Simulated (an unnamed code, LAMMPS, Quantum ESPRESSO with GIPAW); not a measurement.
# From local structure to NMR parameters in P8B4Na6O29

The model is a borophosphate glass of 47 atoms, P8B4Na6O29, relaxed by DFT.

```
P B Na O
1.0
     8.40608   -0.03449    0.11191
    -0.03449    8.33688   -0.17139
     0.11191   -0.17139    8.69657
P B Na O
8 4 6 29
Direct
  0.30234 0.62872 0.57171
  0.46332 0.39384 0.76359
  0.96510 0.67898 0.96071
  0.57656 0.11938 0.21174
  0.08649 0.06923 0.27280
  0.33529 0.92320 0.05402
  0.92794 0.63313 0.51912
  0.89807 0.17815 0.79684
  0.85300 0.99417 0.06287
  0.97470 0.95748 0.57493
  0.18060 0.85699 0.76921
  0.77409 0.48409 0.76739
  0.59131 0.99013 0.59467
  0.18055 0.31981 0.03004
  0.60097 0.55252 0.08628
  0.21911 0.64632 0.23791
  0.22968 0.19967 0.58038
  0.63642 0.41946 0.43148
  0.86804 0.09297 0.63106
  0.80511 0.60341 0.89399
  0.43567 0.08279 0.07797
  0.97223 0.10257 0.14025
  0.31029 0.46983 0.66436
  0.90954 0.82624 0.06212
  0.60792 0.50844 0.71219
  0.47568 0.22917 0.68751
  0.06472 0.23790 0.81319
  0.86136 0.58700 0.36717
  0.32446 0.77222 0.68781
  0.00272 0.97822 0.40300
  0.88834 0.50365 0.63888
  0.51178 0.07061 0.36556
  0.24732 0.95338 0.90302
  0.20546 0.93001 0.19735
  0.06825 0.73375 0.81975
  0.05313 0.56325 0.05377
  0.77627 0.31896 0.81840
  0.41927 0.41814 0.93017
  0.62007 0.29372 0.19547
  0.83341 0.04699 0.90619
  0.17431 0.21986 0.31745
  0.12417 0.62777 0.50240
  0.41322 0.62395 0.43434
  0.70574 0.99537 0.15242
  0.87966 0.80432 0.58334
  0.11894 0.95564 0.65517
  0.41677 0.76717 0.06763
```

Atoms are numbered through the whole cell, in this order.

```
atom      surroundings        further  mean bond (Å)  bridge angle (°)
  P1                Q3  next 1 B, 2 P          1.563               135
  P2                Q2  next 1 B, 1 P          1.577               126
  P3                Q3       next 3 B          1.551               140
  P4                Q2  next 1 B, 1 P          1.569               133
  P5                Q3  next 2 B, 1 P          1.558               138
  P6                Q3  next 1 B, 2 P          1.564               133
  P7                Q3  next 2 B, 1 P          1.565               139
  P8                Q3       next 3 B          1.557               131
 O19    bridging B-O-P      near 1 Na          1.556               119
 O20    bridging B-O-P      near 1 Na          1.537               133
 O21    bridging P-O-P      near 1 Na          1.639               127
 O22    bridging B-O-P      near 1 Na          1.527               130
 O23    bridging P-O-P      near 1 Na          1.645               130
 O24    bridging B-O-P              -          1.517               146
 O25    bridging B-O-P      near 1 Na          1.556               121
 O26  non-bridging P-O      near 2 Na          1.503                 -
 O27  non-bridging P-O      near 2 Na          1.491                 -
 O28  non-bridging P-O      near 1 Na          1.484                 -
 O29    bridging B-O-P      near 1 Na          1.547               122
 O30    bridging B-O-P              -          1.532               149
 O31    bridging B-O-P      near 1 Na          1.513               137
 O32  non-bridging P-O      near 1 Na          1.501                 -
 O33    bridging B-O-P              -          1.530               138
 O34    bridging P-O-P      near 1 Na          1.639               134
 O35    bridging B-O-P              -          1.513               143
 O36  non-bridging P-O      near 2 Na          1.497                 -
 O37    bridging B-O-P              -          1.515               134
 O38  non-bridging P-O      near 2 Na          1.493                 -
 O39  non-bridging P-O      near 2 Na          1.507                 -
 O40    bridging B-O-P              -          1.513               140
 O41  non-bridging P-O      near 2 Na          1.494                 -
 O42    bridging P-O-P      near 1 Na          1.641               153
 O43  non-bridging P-O      near 2 Na          1.496                 -
 O44    bridging B-O-P              -          1.507               138
 O45    bridging B-O-P      near 1 Na          1.534               128
 O46    bridging B-O-B      near 1 Na          1.420               134
 O47  non-bridging P-O      near 2 Na          1.486                 -
```

Estimate the calculated NMR parameters of the sites listed (PBE; shieldings by GIPAW, field gradients by a separate PAW run).

Shifts follow from reference lines fitted to measured solids with this functional and these files. 31P: δ = (280.8 − σ) / 1.327, zero at 85 % H3PO4, fitted to 6 measured sites in AlPO4, BPO4, CaHPO4·2H2O, GaPO4, Li3PO4 and NH4H2PO4, with a scatter of 0.93 ppm (standard error over the points kept); 17O: δ = (263.5 − σ) / 1.182, zero at liquid water, fitted to 7 measured sites in Al2O3, Li2SO4·H2O, MgO, Na2Si2O5 and SiO2, with a scatter of 5.0 ppm (standard error over the points kept). Those crystals were relaxed in atoms and cell by the unnamed code on the PAW set used for this model (soft_1). The σ that goes into the lines is σ_iso plus the shape term of a spherical sample, 7.3 ppm here. Of the shifts, some of 17O (fitted from -8 to 109 ppm) lie beyond the fitted range, where the error can exceed the scatter.

σ_iso holds no macroscopic shape term. C_Q is for 17O.

```
atom  σ_iso (ppm)  span (ppm)  δ_iso (ppm)  C_Q (MHz)   η_Q
  P1        301.0       234.1        -20.7          -     -
  P2        286.4       301.6         -9.8          -     -
  P3        312.9       171.0        -29.7          -     -
  P4        295.2       251.0        -16.4          -     -
  P5        309.3       214.7        -27.0          -     -
  P6        308.4       213.8        -26.4          -     -
  P7        305.8       253.1        -24.4          -     -
  P8        298.4       163.6        -18.8          -     -
 O19        140.9           -         97.6      -7.35  0.57
 O20        159.7           -         81.7      -8.09  0.47
 O21        114.4           -        120.0      -8.16  0.49
 O22        150.4           -         89.5      -7.55  0.46
 O23        108.4           -        125.0      -8.40  0.60
 O24        162.2           -         79.5      -8.70  0.13
 O25        134.9           -        102.7      -7.59  0.60
 O26        144.5           -         94.5      -5.57  0.07
 O27        150.6           -         89.4      -5.40  0.37
 O28        137.0           -        100.9      -5.16  0.40
 O29        135.2           -        102.4      -7.26  0.74
 O30        155.1           -         85.6      -8.70  0.13
 O31        156.6           -         84.3      -8.26  0.41
 O32        154.3           -         86.2      -5.42  0.26
 O33        157.5           -         83.5      -8.56  0.18
 O34        115.7           -        118.9      -8.66  0.49
 O35        161.6           -         80.0      -8.82  0.32
 O36        161.4           -         80.2      -5.69  0.20
 O37        144.4           -         94.6      -8.23  0.32
 O38        150.7           -         89.3      -5.45  0.27
 O39        167.4           -         75.2      -5.66  0.15
 O40        160.4           -         81.1      -8.36  0.28
 O41        162.9           -         78.9      -5.14  0.22
 O42        139.8           -         98.5      -9.84  0.16
 O43        158.3           -         82.9      -5.37  0.17
 O44        149.3           -         90.4      -8.34  0.27
 O45        151.4           -         88.7      -7.96  0.69
 O46        187.4           -         58.2      -7.62  0.43
 O47        160.8           -         80.7      -5.39  0.20
```

The mean 31P shift falls with the number of bridging anions, by 11 ppm per bridge from Q2 to Q3, the order on which Qn assignments rest, though the sites also differ in their next neighbours, which move the shift too. Non-bridging oxygens have smaller couplings than bridging ones (mean P_Q 5.5 against 8.5 MHz), as their bonds to the modifiers are more ionic. Over the 14 sites of class bridging B-O-P, δ_iso falls with the mean bridging angle, by 0.70 ppm for each degree (correlation -0.81). The shares of structural units belong to this one small cell, cooled at 10 K/ps, and are not those of a real glass. In tests on four oxide crystals this set-up gave field gradients 4 to 9 % above those of a second PAW code at oxygen, and 6 % below at Al in corundum. The response used a single k-point, (¼, ¼, ¼). In tests on three oxide cells of about 25 atoms that left errors of 1 to 3.5 ppm on Si and Al, under 1 ppm on B, Li and H and 5 to 12 ppm on O (r.m.s., against a shifted 2×2×2 mesh); other nuclei were not tested. Spans missed by up to 10 ppm on Si and Al and by tens of ppm on O, so none are given for anions.

Wall times in the study that this comes from, which may hold more runs than are used here (PBE, Na6B4P8O29, 47 atoms), on shared hosts:

| program | run | k-mesh | cutoff | hardware | wall time |
| --- | --- | --- | --- | --- | --- |
| unnamed code | SCF and fields at the nuclei | 2×2×2 | 420 eV | 4 threads of Arm Neoverse V1 | 37 s |

Each time is that of one step. Some steps read the files of earlier runs, which need not all be listed here.

[Logs are printed without paths, hosts, clocks, repeated set-up lines and the standing remarks that a program may print on its own settings, such as how far it seeks lower states.]

[Hosts, paths, dates, database ids (printed as entryN), source tags and the programs' standing remarks are cut or masked in the printed files.]

[Where a shifted k mesh is named, it is that of the shielding runs; field gradients and relaxations by the unnamed code can have run on the unshifted mesh.]

[This study's Quantum ESPRESSO runs used a patched development version (8.0dev).]
